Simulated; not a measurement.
# Spin valve Cu(111) / 2 Ni(111) / 4 Cu(111) / 2 Ni(111) / Cu(111) and its spacer series

How do magnetoresistance and coupling change with the spacer in Cu(111) / 2 Ni(111) / 4 Cu(111) / 2 Ni(111) / Cu(111)?

Method: plane-wave DFT, PBE, PAW files, collinear spin; ballistic transport by layer matching (Landauer), zero bias; PAW set soft_1.

**1. The structure**

The cell holds 18 atoms: 14 Cu and 4 Ni. Its edges and angles: a = 2.556 Å, b = 2.556 Å, c = 36.953 Å, α = 90.0°, β = 90.0°, γ = 120.0°. It derives from Cu and Ni. Regions: lead, 10 atoms (10 Cu); films, 8 atoms (4 Ni and 4 Cu). The structure is stacked along c, and the current runs across the ab planes.

**2. Parallel, 4-layer spacer**

Two magnetic films with parallel starting moments sit in the lead. A narrow smearing and a dense mesh are used since the coupling energy is a small difference of large numbers. Energies from -0.27 to 0.27 eV in steps of 0.036 eV cover the slope of the Fermi function at 300 K, so the program can form a conductance.

Input file input.yaml:

```yaml
crystal:
  lattice:
    - [2.5561627297, 0.0, 0.0]
    - [-1.2780813649, 2.2137018601, 0.0]
    - [0.0, 0.0, 36.953300851]
  atoms:
    - { symbol: Cu, position: [0.0, 0.0, 0.0282396712] }
    - { symbol: Cu, position: [0.3333333333, 0.6666666667, 0.0847190135] }
    - { symbol: Cu, position: [0.6666666667, 0.3333333333, 0.1411983558] }
    - { symbol: Cu, position: [0.0, 0.0, 0.1976776982] }
    - { symbol: Ni, position: [0.3333333333, 0.6666666667, 0.2520785202], spin: 1.0 }
    - { symbol: Ni, position: [0.6666666667, 0.3333333333, 0.3044008221], spin: 1.0 }
    - { symbol: Cu, position: [0.0, 0.0, 0.3588016442] }
    - { symbol: Cu, position: [0.3333333333, 0.6666666667, 0.4152809865] }
    - { symbol: Cu, position: [0.6666666667, 0.3333333333, 0.4717603288] }
    - { symbol: Cu, position: [0.0, 0.0, 0.5282396712] }
    - { symbol: Ni, position: [0.3333333333, 0.6666666667, 0.5826404933], spin: 1.0 }
    - { symbol: Ni, position: [0.6666666667, 0.3333333333, 0.6349627951], spin: 1.0 }
    - { symbol: Cu, position: [0.0, 0.0, 0.6893636172] }
    - { symbol: Cu, position: [0.3333333333, 0.6666666667, 0.7458429595] }
    - { symbol: Cu, position: [0.6666666667, 0.3333333333, 0.8023223018] }
    - { symbol: Cu, position: [0.0, 0.0, 0.8588016442] }
    - { symbol: Cu, position: [0.3333333333, 0.6666666667, 0.9152809865] }
    - { symbol: Cu, position: [0.6666666667, 0.3333333333, 0.9717603288] }
magnetization:
  spin_polarized: true
kpoints:
  mp_grid: { grid: [19, 19, 1] }
hamiltonian:
  xc: pbe
  pseudopotentials: { kind: paw, paw: { folder: soft_1 } }
scf:
  occupations: { method: fermi_dirac, width: 0.05 }
output:
  transmission:
    leads: [[0, 1]]
    kmesh: [28, 28]
    e_range: [-0.27, 0.27]
    de: 0.036
  write_potential: true
  write_density: true
  volumetric_format: npy
```

Started as:

```
> dft run input.yaml --threads 8 --pin off --max-ram 15360MiB --backend cpu --events-out ev --progress --plain --runs-dir out
```

Numbers of over 12 decimals in the logs are rounded to 6 here.

Log:

```text
Engine: dft, x86_64-unknown-linux-gnu
Pseudopotentials: kind: paw
Pseudopotential: Cu, paw, valence charge 19, recommended cutoff 420 eV (normal), soft_1/Cu.paw
Pseudopotential: Ni, paw, valence charge 18, recommended cutoff 420 eV (normal), soft_1/Ni.paw
Functional definition: PBE
  parameter kappa = 0.804
  parameter beta = 0.066725
  exchange = pbe_x(kappa = kappa, mu = beta*pi^2/3)
  correlation = pbe_c(beta = beta)
Crystal: 18 atoms, lattice volume = 209.103 Å³
Basis set: ecut = 420 eV, 4173 PW (Γ)
Bands: 206, of which v1, the nominal top of the filled ones, is band 169 counted from 1 (168 counted from 0)
Symmetry: 12 space group operations
Space group: P-3m1 (ITA 164), of the structure as read, at distance tolerance 5.9e-5 Å
Magnetic group: BNS 164.85 (UNI 1315), of the structure as read, at distance tolerance 5.9e-5 Å
k-points: 40 of 361
Non-local potential: Cu, projectors of the file, l = 0: 3, l = 1: 2, l = 2: 3, l = 3: 1
Non-local potential: Ni, projectors of the file, l = 0: 3, l = 1: 2, l = 2: 3, l = 3: 1
PAW form: soft (Blöchl's): semilocal exchange-correlation on the pseudo side does not see the compensation charge
PAW one-centre angular grid: Cu, 590 points (default); XC on 64 Gauss nodes
PAW one-centre angular grid: Ni, 590 points (default); XC on 64 Gauss nodes
Initial density: superposition of atomic densities (chi_scale 0.1, normalization cell)
Starting moments: Σ|m| = 4 μB on 4 of 18 sites
Initial wavefunctions: pseudopotential atomic-orbital guess
Functional: x = pbe(κ = 0.804, μ = 0.219515), c = pbe(β = 0.066725)
SCF iter   1: F=—  HF=-116120.758005 eV  |F-HF|=—  |Δ(HF+E_count)|=         —  Δρ=1.77e-1 (↑1.56e-1 ↓1.77e-1)  dr2=4.30e2  dr2_m=6.50e0  M=0.364 μB ∫|m|=0.510 μB  β_m=0.30  ethr=3.10e-3  ⟨swp⟩=4.6  Hψ=50643  notcnv=0  defer=385
Mixer restart at iter 1: flushing history
preconditioner: auto → Kerker (q_TF=auto, 2.956 Å⁻¹)  [metal: Δε(μ)=0.002 eV  Ē_g=9.373 eV  σ=0.050 eV  W_gap=0.01  n_scr=88 (ndim 8)  ℏωp=35.8 eV  f_vac=0.000  D(μ)=11.29/eV (n_scr^D=126)]
spin=Collinear: Kerker preconditioning applied to the charge; magnetization (m = ρ↑ − ρ↓) channel mixes plain (no charge-response kernel on spin).
SCF iter   2: F=—  HF=-116114.806071 eV  |F-HF|=—  |Δ(HF+E_count)|=    5.95e0  Δρ=4.17e-2 (↑4.17e-2 ↓3.47e-2)  dr2=7.43e1  dr2_m=1.87e0  M=0.862 μB ∫|m|=1.037 μB  β_m=0.32  ethr=3.10e-3  ⟨swp⟩=2.6  Hψ=33578  notcnv=0  defer=1972
SCF iter   3: F=—  HF=-116112.629307 eV  |F-HF|=—  |Δ(HF+E_count)|=    2.18e0  Δρ=6.36e-2 (↑3.83e-2 ↓6.36e-2)  dr2=1.35e2  dr2_m=1.85e0  M=0.246 μB ∫|m|=0.382 μB  β_m=0.34  ethr=3.10e-3  ⟨swp⟩=2.0  Hψ=25124  notcnv=0  defer=2033
SCF iter   4: F=—  HF=-116111.675163 eV  |F-HF|=—  |Δ(HF+E_count)|=   9.54e-1  Δρ=2.07e-2 (↑1.31e-2 ↓2.07e-2)  dr2=6.42e1  dr2_m=1.47e-1  M=0.150 μB ∫|m|=0.242 μB  β_m=0.34  ethr=3.10e-3  ⟨swp⟩=2.0  Hψ=19789  notcnv=0  defer=2018
SCF iter   5: F=—  HF=-116111.515745 eV  |F-HF|=—  |Δ(HF+E_count)|=   1.59e-1  Δρ=1.64e-2 (↑8.32e-3 ↓1.64e-2)  dr2=2.82e1  dr2_m=9.51e-2  M=0.190 μB ∫|m|=0.276 μB  β_m=0.32  ethr=3.10e-3  ⟨swp⟩=2.0  Hψ=19688  notcnv=0  defer=2038
SCF iter   6: F=—  HF=-116111.304605 eV  |F-HF|=—  |Δ(HF+E_count)|=   2.11e-1  Δρ=1.80e-2 (↑6.46e-3 ↓1.80e-2)  dr2=1.46e0  dr2_m=2.45e-1  M=1.073 μB ∫|m|=1.251 μB  β_m=0.36  ethr=3.10e-3  ⟨swp⟩=2.0  Hψ=17266  notcnv=0  defer=2040
SCF iter   7: F=—  HF=-116111.341509 eV  |F-HF|=—  |Δ(HF+E_count)|=   3.69e-2  Δρ=1.43e-2 (↑5.98e-3 ↓1.43e-2)  dr2=7.52e-1  dr2_m=1.75e-1  M=1.227 μB ∫|m|=1.444 μB  β_m=0.30  ethr=4.32e-4  ⟨swp⟩=2.1  Hψ=19637  notcnv=0  defer=2036
SCF iter   8: F=—  HF=-116111.350099 eV  |F-HF|=—  |Δ(HF+E_count)|=   8.59e-3  Δρ=7.21e-3 (↑7.21e-3 ↓4.65e-3)  dr2=1.46e0  dr2_m=7.10e-3  M=1.303 μB ∫|m|=1.593 μB  β_m=0.48  ethr=2.23e-4  ⟨swp⟩=2.0  Hψ=20094  notcnv=0  defer=2040
SCF iter   9: F=—  HF=-116111.317004 eV  |F-HF|=—  |Δ(HF+E_count)|=   3.31e-2  Δρ=4.45e-3 (↑4.45e-3 ↓3.43e-3)  dr2=1.47e-1  dr2_m=1.16e-2  M=1.595 μB ∫|m|=1.966 μB  β_m=0.39  ethr=2.23e-4  ⟨swp⟩=2.0  Hψ=19556  notcnv=0  defer=2040
[...]
SCF iter  16: F=—  HF=-116111.309348 eV  |F-HF|=—  |Δ(HF+E_count)|=   2.86e-6  Δρ=4.25e-5 (↑3.28e-5 ↓4.25e-5)  dr2=4.38e-5  dr2_m=1.97e-7  M=1.712 μB ∫|m|=2.136 μB  β_m=0.69  ethr=5.24e-8  ⟨swp⟩=1.2  Hψ=16525  notcnv=0  defer=2040
SCF iter  17: F=—  HF=-116111.309357 eV  |F-HF|=—  |Δ(HF+E_count)|=   8.79e-6  Δρ=7.63e-5 (↑6.41e-5 ↓7.63e-5)  dr2=4.26e-5  dr2_m=1.13e-6  M=1.713 μB ∫|m|=2.138 μB  β_m=0.59  ethr=1.30e-8  ⟨swp⟩=2.0  Hψ=23304  notcnv=0  defer=2040
SCF iter  18: F=—  HF=-116111.309353 eV  |F-HF|=—  |Δ(HF+E_count)|=   4.37e-6  Δρ=3.94e-5 (↑3.53e-5 ↓3.94e-5)  dr2=1.25e-5  dr2_m=1.72e-7  M=1.713 μB ∫|m|=2.137 μB  β_m=0.48  ethr=1.26e-8  ⟨swp⟩=2.0  Hψ=24031  notcnv=0  defer=2040
SCF iter  19: F=—  HF=-116111.309352 eV  |F-HF|=—  |Δ(HF+E_count)|=   4.66e-7  Δρ=3.22e-5 (↑1.55e-5 ↓3.22e-5)  dr2=1.07e-5  dr2_m=6.43e-7  M=1.713 μB ∫|m|=2.136 μB  β_m=0.51  ethr=3.69e-9  ⟨swp⟩=2.0  Hψ=22097  notcnv=0  defer=2040
SCF iter  20: F=—  HF=-116111.309353 eV  |F-HF|=—  |Δ(HF+E_count)|=   5.58e-7  Δρ=1.30e-5 (↑5.49e-6 ↓1.30e-5)  dr2=4.52e-6  dr2_m=1.08e-7  M=1.713 μB ∫|m|=2.136 μB  β_m=0.76  ethr=3.17e-9  ⟨swp⟩=1.0  Hψ=16480  notcnv=0  defer=2040
SCF iter  21: F=—  HF=-116111.309353 eV  |F-HF|=—  |Δ(HF+E_count)|=   1.68e-7  Δρ=1.18e-5 (↑1.13e-5 ↓1.18e-5)  dr2=1.86e-6  dr2_m=6.29e-9  M=1.713 μB ∫|m|=2.136 μB  β_m=0.61  ethr=1.34e-9  ⟨swp⟩=1.9  Hψ=19195  notcnv=0  defer=2040
SCF iter  22: F=—  HF=-116111.309353 eV  |F-HF|=—  |Δ(HF+E_count)|=   1.49e-7  Δρ=7.86e-6 (↑7.86e-6 ↓7.72e-6)  dr2=1.93e-6  dr2_m=3.59e-8  M=1.713 μB ∫|m|=2.136 μB  β_m=0.52  ethr=5.51e-10  ⟨swp⟩=2.2  Hψ=26144  notcnv=0  defer=2040
SCF iter  23: F=—  HF=-116111.309353 eV  |F-HF|=—  |Δ(HF+E_count)|=   4.76e-8  Δρ=6.34e-6 (↑5.25e-6 ↓6.34e-6)  dr2=5.21e-7  dr2_m=7.36e-9  M=1.713 μB ∫|m|=2.136 μB  β_m=0.40  ethr=5.51e-10  ⟨swp⟩=1.0  Hψ=16480  notcnv=0  defer=2040
SCF iter  24: F=—  HF=-116111.309353 eV  |F-HF|=—  |Δ(HF+E_count)|=   2.65e-8  Δρ=2.51e-6 (↑1.91e-6 ↓2.51e-6)  dr2=2.72e-8  dr2_m=5.36e-9  M=1.713 μB ∫|m|=2.137 μB  β_m=0.39  ethr=1.54e-10  ⟨swp⟩=1.0  Hψ=16481  notcnv=0  defer=2040
SCF iter  25: F=-116111.309353 eV  HF=-116111.309353 eV  |F-HF|=8.73e-9  |Δ(HF+E_count)|=  1.46e-10  Δρ=1.11e-6 (↑8.69e-7 ↓1.11e-6)  dr2=1.09e-8  dr2_m=7.18e-10  M=1.713 μB ∫|m|=2.137 μB  ethr=8.05e-12  ⟨swp⟩=8.4  Hψ=70471  notcnv=0
SCF 1 converged in 25 iterations: F = -116111.309353 eV  dr2 = 1.09e-8
  greatest PAW one-centre occupation: 1.001 electrons in one spin orbital (limit 2), on the Ni atom at site 11 (counted from 0), in its partial waves of l = 1
transmission: 864 of 8640 steps passed
transmission: 1728 of 8640 steps passed
[...]
transmission: 8640 of 8640 steps passed
SCF converged after 25 iterations
Magnetization: 1.7129 μB (169.8565 up, 168.1435 down)
Absolute magnetization: 2.1520 μB (∫|ρ↑−ρ↓|, with the PAW one-centre terms)
Spin contamination: 0.1229 ħ² per cell (⟨S²⟩ above its minimum at these occupations)
Per-site moments (μB) at R_I (Å): [(0.00027432, 1.054417), (-0.00178509, 1.054417), (-0.00274493, 1.054417), (-0.00278093, 1.028710), (0.477515, 1.003346), (0.469974, 1.003346), (-0.00502102, 1.028710), (-0.00634879, 1.054417), (-0.00634879, 1.054417), (-0.00502102, 1.028710), (0.469974, 1.003346), (0.477515, 1.003346), (-0.00278093, 1.028710), (-0.00274493, 1.054417), (-0.00178509, 1.054417), (0.00027432, 1.054417), (-0.000216419, 1.054417), (-0.000216419, 1.054417)]
Free energy (F): -116111.309353 eV
Harris-Foulkes:  -116111.309353 eV  (|F-HF|=8.73e-9)
Internal energy: -116111.202876 eV  (E = F + TS)
E sigma→0 (E₀):  -116111.256114 eV
Entropy (-TS):   -0.106477 eV (-5.915 meV/atom)
Fermi energy:    16.627559 eV
--- Per-component energies (eV) ---
  E_band       = -6302.037549
  E_kinetic    = 5022.664876
  E_local      = -74107.432986  (includes V_loc(G=0)·N_el)
  E_nonlocal   = 11984.777172
  E_hartree    = 32698.491403
  E_xc         = -1417.517145
  E_vxc        = -1829.924513  (∫ρ·V_xc dr)
  E_paw        = -32033.405310  (= ΣΔE_a)
  E_vpaw       = -12769.128030  (= ΣTr[D̂ρ^β])
  E_aug_tail   = 0.017621  (compensation charges beyond the density's cutoff)
  E_ewald      = -58258.798506
  E_smearing   = -0.106477  (= −TS)
  E_closure    = 0.000000  (closes the sum)
  Σ components = -116111.309353   (vs F -116111.309353, Δ=0.00e0)
--- Band table (eV; the first three rows and the last of 80) ---
  k-point 0 ↑: bands = [... 165 lower, 14.9943, 14.9943, 15.0272, 15.0272, 15.2466, 15.5975, 15.5975, 15.5982, ... 33 higher]
  k-point 1 ↑: bands = [... 165 lower, 15.0122, 15.0343, 15.1049, 15.1749, 15.4843, 15.5653, 15.5940, 15.5948, ... 33 higher]
  k-point 2 ↑: bands = [... 165 lower, 15.0675, 15.1041, 15.1899, 15.3941, 15.5130, 15.5886, 15.5896, 15.7373, ... 33 higher]
  k-point 39 ↓: bands = [... 165 lower, 19.3242, 19.6238, 19.7650, 19.9447, 20.2053, 20.2837, 20.3658, 20.4108, ... 33 higher]
--- Transmission ---
  basis      : 55 plane waves across, 54 finite elements along
  points     : 80, standing for a mesh of 28 x 28
  filling    : by the input's occupations and mesh, since the crystals that have channels conduct as metals do. If one of these is a semiconductor, that mesh has misplaced its level
  energies   : 16 from -0.270000 to 0.270000 eV about the Fermi level, 0.036000 eV apart; the leads are filled to 0.000000 eV, and channels, transmission and decay are at 0.018000 eV
  crystal 0  : Cu1, at the sites [0, 1], period 2.0871 Å, over 20.87 Å; its Hamiltonian steps by up to 6.6 meV
    offset         : up to 0.0000 Å between an atom of the period and one for which it stands
    filled         : 19.6 meV over the level at which it is neutral
    channels       : 7.844388e-1 up, 7.844388e-1 down
    conductance    : 1.0798e15 S/m² at 300 K; may be off by some 0.0 % by where its bands' edges are placed, 3.5 % from the k-mesh, 0.3 % from the distance to neutral
    slowest decay  : 0.0452 /Å at (0.0714, 0.0357)
  junction   : crystal 0 to crystal 0, -1.39 to 33.48 Å
    transmission   : 6.258534e-1 up, 3.786156e-1 down
    conductance    : 6.8269e14 S/m² at 300 K (6.4500e14 on every other point, 6.8438e14 on every other energy)
    error estimate : 0.2 % from the energy spacing and 0.0 % from band edges of the leads and from resonances (wavevectors taken as independent; lower de), 4.8 % from the k-mesh, 4.8 % from the steps of its leads' Hamiltonians or their offsets (lay more layers), 0.4 % from the distance to neutral
    resistance     : 4.1806e-4 Ω µm² beyond half of each lead's own
```

The job ended after 2.5 min (8 threads of Intel Xeon at 2.70GHz, shared host; peak memory 3.6 GiB; 16 min of CPU time).

In the SCF lines HF is the Harris–Foulkes energy and dr2 the Hartree energy of the density residual, in eV; the loop may stop once dr2 is under the threshold and the program's other checks hold. Hψ counts applications of the Hamiltonian.

Numbers from this step:

| Property | Result |
| --- | --- |
| free energy | -116111.3094 eV |
| energy at zero smearing | -116111.2561 eV |
| Fermi energy | 16.63 eV |
| magnetization | 1.713 μB |
| absolute magnetization | 2.152 μB |
| cell area | 5.659 Å² |
| step of the lead's potential | 6.6 meV |
| ballistic conductance of the lead | 1.08e15 S/m² |
| estimated errors of the lead's conductance | 0, 3.5, 0.3 % (band edges, k-mesh, distance from neutral) |
| lead conductance per cell | 0.7886 G₀ |
| conductance of the junction | 6.83e14 S/m² |
| junction conductance per cell | 0.4986 G₀ |
| estimated errors of the junction's conductance | 0.2, 0, 4.8, 4.8, 0.4 % (energy step, band edges, k-mesh, leads' steps, distance from neutral) |
| area resistance that the stack adds (contact term taken off, spin by spin) | 0.4181 fΩ m² |

Per spin. The transmission, zone mean by energy, zero at the Fermi level:

| energy (eV) | T up | T down |
| --- | --- | --- |
| -0.270 | 0.549 | 0.547 |
| -0.234 | 0.563 | 0.555 |
| -0.198 | 0.574 | 0.565 |
| -0.162 | 0.581 | 0.541 |
| -0.126 | 0.597 | 0.496 |
| -0.090 | 0.586 | 0.452 |
| -0.054 | 0.593 | 0.381 |
| -0.018 | 0.610 | 0.356 |
| 0.018 | 0.626 | 0.379 |
| 0.054 | 0.617 | 0.403 |
| 0.090 | 0.605 | 0.456 |
| 0.126 | 0.597 | 0.487 |
| 0.162 | 0.596 | 0.439 |
| 0.198 | 0.598 | 0.451 |
| 0.234 | 0.604 | 0.497 |
| 0.270 | 0.618 | 0.547 |

Per spin. The open channels, zone mean, lead up = lead down by energy, zero at the Fermi level:

| energy (eV) | open channels, zone mean, lead up = lead down |
| --- | --- |
| -0.270 | 0.784 |
| -0.234 | 0.784 |
| -0.198 | 0.784 |
| -0.162 | 0.784 |
| -0.126 | 0.800 |
| -0.090 | 0.800 |
| -0.054 | 0.800 |
| -0.018 | 0.784 |
| 0.018 | 0.784 |
| 0.054 | 0.784 |
| 0.090 | 0.800 |
| 0.126 | 0.800 |
| 0.162 | 0.800 |
| 0.198 | 0.807 |
| 0.234 | 0.838 |
| 0.270 | 0.838 |

Transmission over k1 and k2. At -0.0180 eV from the Fermi level (the log's summary may quote the solved energy on the other side of it), spin up.

Ten even steps from '0' (0.00) to '9' (1.00), each cell a mean:
```
8999998557899989600000000005
2977995444599888600000000000
0989999999999998960000000000
0989999999999999997000000000
0919999999999999994620000000
0709999999999999999533000000
0909999999999999999972600000
0939999999632369999999481000
2999999999300002799999999412
7989999999300000169999999878
8979999999600000017999999879
8987999999950000003999999979
2425999999995100003999999999
0000395999999742126999999959
0000017299999999889999999909
0000000527999999999999999907
0000000034699999999999999918
0000000002799999999999999979
0000000000079999999999999999
2000000000007788997666799869
7400000000005988996544699889
8930000000005989522211222259
```
Columns: k1 (b1) from -0.5 to 0.464; rows upwards: k2 (b2) from -0.5 to 0.464.

Open channels over k1 and k2. At -0.0180 eV from the Fermi level (the log's summary may quote the solved energy on the other side of it), spin up.

Values, 12 rows by 16 columns, each cell a mean:
```
1.00 1.00 1.00 1.00 1.00 1.00 1.00 1.00 1.00 1.00 0.29 0.00 0.00 0.00 0.06 0.67
1.00 1.00 1.00 1.00 1.00 1.00 1.00 1.00 1.00 1.00 0.73 0.12 0.00 0.00 0.00 0.00
1.00 1.00 1.00 1.00 1.00 1.00 1.00 1.00 1.00 1.00 1.00 0.92 0.24 0.00 0.00 0.00
1.00 1.00 1.00 1.00 1.00 1.00 1.00 1.00 1.00 1.00 1.00 1.00 1.00 0.51 0.04 0.00
1.00 1.00 1.00 1.00 1.00 1.00 0.73 0.29 0.71 0.96 1.00 1.00 1.00 1.00 0.80 0.71
1.00 1.00 1.00 1.00 1.00 1.00 0.53 0.00 0.00 0.37 1.00 1.00 1.00 1.00 1.00 1.00
1.00 1.00 1.00 1.00 1.00 1.00 0.94 0.33 0.08 0.04 0.76 1.00 1.00 1.00 1.00 1.00
0.69 0.29 0.63 1.00 1.00 1.00 1.00 1.00 0.88 0.80 1.00 1.00 1.00 1.00 1.00 1.00
0.57 0.00 0.02 0.39 1.00 1.00 1.00 1.00 1.00 1.00 1.00 1.00 1.00 1.00 1.00 1.00
0.57 0.00 0.00 0.00 0.18 0.84 1.00 1.00 1.00 1.00 1.00 1.00 1.00 1.00 1.00 1.00
0.69 0.04 0.00 0.00 0.00 0.08 0.80 1.00 1.00 1.00 1.00 1.00 1.00 1.00 1.00 1.00
1.00 0.76 0.43 0.43 0.43 0.43 0.84 1.00 1.00 1.00 1.00 1.00 1.00 1.00 1.00 1.00
```
Columns: k1 (b1) from -0.5 to 0.464; rows upwards: k2 (b2) from -0.5 to 0.464.

The lead's potential steps by 6.6 meV from period to period, small in itself. The program estimates the junction's conductance to 4.8 % from the k-mesh, 0.4 % from the leads' distance from neutral and 4.8 % from their steps.

By hand: 1/G − 1/G_lead = 1/0.6827 − 1/1.080 = 0.539 fΩ m² with G in 10¹⁵ S/m²; the program, which takes the two spins apart, gives 0.418.

[end of part 1 of 3]

[Logs are printed without paths, hosts, clocks, repeated set-up lines and the standing remarks that a program may print on its own settings, such as how far it seeks lower states.]

[Hosts, paths, dates, database ids (printed as entryN), source tags and the programs' standing remarks are cut or masked in the printed files.]
